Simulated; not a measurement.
# Sigma bonding and antibonding e_g levels at the R point of cubic KOsF₃ in a Slater-Koster model

In a cubic perovskite fluoride, the metal e_g orbitals point straight at the anions. The resulting σ-antibonding band largely determines how an electron in these orbitals moves, and how strongly a fluorine-edge x-ray spectrum sees the metal d states. We ask how far the bonding and antibonding levels separate at R, how much fluorine the upper one contains, and how the coupling responds to bond length. The example is a non-magnetic model cell of KOsF₃, which is not necessarily a known phase.

## From hopping to a two-level problem

We keep one d level, one level for the p orbitals along the bonds, and hopping between nearest neighbours only. In the Slater-Koster scheme the $z^2$ orbital couples to p with amplitude $V_{pd\sigma}$ along z and $-V_{pd\sigma}/2$ along x and y. The two anions on an axis present p lobes of opposite sign to the metal, so each Bloch sum carries a factor of size $2\sin(ka/2)$, where $a$ is the cubic lattice constant.

At Γ the sines vanish and d and p decouple. At R each sine is one, and the squared coupling is

$$4V_{pd\sigma}^2\left(1+\tfrac14+\tfrac14\right)=6V_{pd\sigma}^2 .$$

The three bond-directed p Bloch states are also coupled pairwise at R, by $-4t_{pp}$. Their symmetric a₁g combination drops by $8t_{pp}$, and the e_g pair, the only one that meets the d orbitals, rises by $4t_{pp}$. What remains is a 2×2 problem:

$$E_\pm=\frac{\varepsilon_d+\varepsilon_p'}{2}\pm\rho,\qquad \rho=\sqrt{\delta^2+6V_{pd\sigma}^2},\qquad \delta=\frac{\varepsilon_d-\varepsilon_p'}{2}.$$

The d weight of the upper state is $w_d=\tfrac12(1+\delta/\rho)$. It tends to one when the hopping vanishes, as it must for $\varepsilon_d>\varepsilon_p'$.

For the bond length $d$, Harrison's muffin-tin-orbital argument gives each d orbital a factor $r_d^{3/2}$, with $r_d$ a length fixed by the metal. The p state is treated as free-electron-like and brings no length except $d$ itself. An energy of the form $\hbar^2/m$ times an inverse length squared must then read

$$V_{pd}\propto\frac{\hbar^2}{m}\,\frac{r_d^{3/2}}{d^{7/2}} .$$

## The numbers for KOsF₃

The levels and hoppings below were obtained by projecting PBE bands onto localised orbitals. Energies are counted from the Fermi level.

| quantity | symbol | value | unit | origin |
| --- | --- | --- | --- | --- |
| metal-anion distance | $d$ | 2.133 | Å | from the cell |
| on-site level of the e_g orbitals, from the Fermi level | $\varepsilon_d$ | −0.2119 | eV | computed [1] |
| on-site level of the anion p orbital along the bond | $\varepsilon_{p\sigma}$ | −7.381 | eV | computed [1] |
| size of the hopping z² to p_z along z | $∣V_{pd\sigma}∣$ | 2.009 | eV | computed [1] |
| size of the hopping t₂g to p across the bond | $∣V_{pd\pi}∣$ | 1.032 | eV | computed [1] |
| size of the hopping between bond-directed p orbitals of neighbouring anions | $t_{pp}$ | 0.3556 | eV | computed [1] |

[1] Computed: unnamed code, constrained RPA on PBE, plane waves, PAW.

The e_g combination of p orbitals lies at

$$\varepsilon_p'=\varepsilon_{p\sigma}+4t_{pp}=-7.381+4\times0.3556=-5.959\ \text{eV}.$$

Half the distance between the two levels is

$$\delta=\frac{-0.2119-(-5.959)}{2}=2.874\ \text{eV},$$

and with the hopping included, half the splitting becomes

$$\rho=\sqrt{2.874^2+6\times2.009^2}=5.699\ \text{eV}.$$

The two levels follow:

$$E_+=\frac{-0.2119-5.959}{2}+5.699=2.614\ \text{eV},$$

$$E_-=\frac{-0.2119-5.959}{2}-5.699=-8.784\ \text{eV}.$$

Their splitting is

$$E_+-E_-=2\times5.699=11.40\ \text{eV}.$$

About half of this would be present without any p-d hopping. The d weight of the antibonding state is

$$w_d=\tfrac12\left(1+\frac{2.874}{5.699}\right)=0.752,$$

so a quarter of the state sits on fluorine p orbitals: strong covalency for a fluoride, though the state remains mainly d. This division belongs to the chosen orbitals and energy window.

In the model the σ* band starts at $\varepsilon_d$ at Γ, and its width up to R is

$$W_{\sigma^*}=2.614-(-0.2119)=2.826\ \text{eV}.$$

Finally, the bond-directed hopping is about twice the sideways one:

$$\left|\frac{V_{pd\sigma}}{V_{pd\pi}}\right|=\frac{2.009}{1.032}=1.95 .$$

## What the truncation costs

The reference is the set of Kohn-Sham levels solved directly in the same PBE calculation. Since the parameters come from those bands, the comparison tests the restriction to nearest neighbours, not PBE.

| quantity | this estimate | held against | unit | estimate less reference |
| --- | --- | --- | --- | --- |
| antibonding e_g level at R, against the Kohn-Sham level solved directly | 2.614 | 3.186 (a) | eV | −0.572 |
| bonding e_g level at R | −8.784 | −8.949 (a) | eV | +0.16 |
| splitting | 11.40 | 12.14 (a) | eV | −0.74 (−6.1 %) |
| antibonding level at R less the e_g level at Γ | 2.826 | 3.286 (a) | eV | −0.460 (−14.0 %) |

(a) Full calculation, as in [1].

The model makes the splitting 6 % too small and the σ* width 14 % too small. Symmetry allows only one p pair of e_g type at R, so hopping of longer range changes the entries of the 2×2 problem but not its form. This lets us separate two errors.

First, the sum of the two levels depends only on the diagonal entries. The misses add to about −0.41 eV, so the omitted diagonal terms, direct d-d hopping and p-p hopping beyond the nearest anions, raise that sum. This shift alone would put both model levels about 0.2 eV too low.

Second, the splitting is short by 0.74 eV. It changes by only about half of any change in $\varepsilon_d-\varepsilon_p'$, so diagonal terms would have to widen that gap by well over 1 eV. The reference speaks against this. Its e_g level at Γ is $3.186-3.286=-0.10$ eV, only about 0.1 eV above $\varepsilon_d$, and the contribution of d-d hopping between nearest metal atoms to this level reverses its sign from Γ to R. The d level at R therefore hardly rises, and the higher sum must come mainly from the p level, which narrows the gap. What remains is p-d hopping to more distant anions. The splitting changes by about 4 eV per eV of $V_{pd\sigma}$, so the effective coupling must be larger by roughly a tenth. The hoppings of the full calculation show that the more distant anions do strengthen the coupling at R by about this much.

The two errors add in the antibonding level and partly cancel in the bonding level. The closer agreement of the latter is therefore no sign that the model describes it better.

## Bond length and limits

By the power law, a bond 1 % longer, a usual size of error for a PBE bond length, weakens $V_{pd\sigma}$ by about 3.5 %. With the on-site levels and $t_{pp}$ held fixed, the splitting falls by about 0.3 eV and the σ* width by half as much. One geometry cannot test the exponent, and in a real strain the on-site levels move too.

The model also leaves out spin-orbit coupling, which is strong in osmium. It does not split the e_g pair in first order but mixes it with t₂g. Magnetic order would make the levels depend on spin, and tilted octahedra would require a larger problem.

## Use in an x-ray experiment

If such a compound were made, the σ* width and the fluorine weight would help to assign its fluorine K-edge absorption. The intensity follows the p weight of the empty states: it vanishes at Γ and reaches about a quarter per σ* state at R, so the signal should strengthen towards the top of a band some 3 eV wide. An assignment of this kind can bear an error of about half an eV, so the restriction to nearest neighbours does not spoil it. The errors of PBE itself and the effect of the core hole come on top and are not tested here. Deciding whether the bottom of the band lies above or below the Fermi level needs better than 0.1 eV, which this model does not provide.

Wall times in the study that this comes from, which may hold more runs than are used here (PBE, KOsF3, 5 atoms, cutoff 420 eV), all on 4 threads of Arm Neoverse N1, shared host:

| run | k-mesh | screening k-mesh | wall time |
| --- | --- | --- | --- |
| cell relaxation | 6×6×6 | – | 8.7 s |
| SCF and constrained RPA | 8×8×8 | 4×4×4 | 6.9 min |
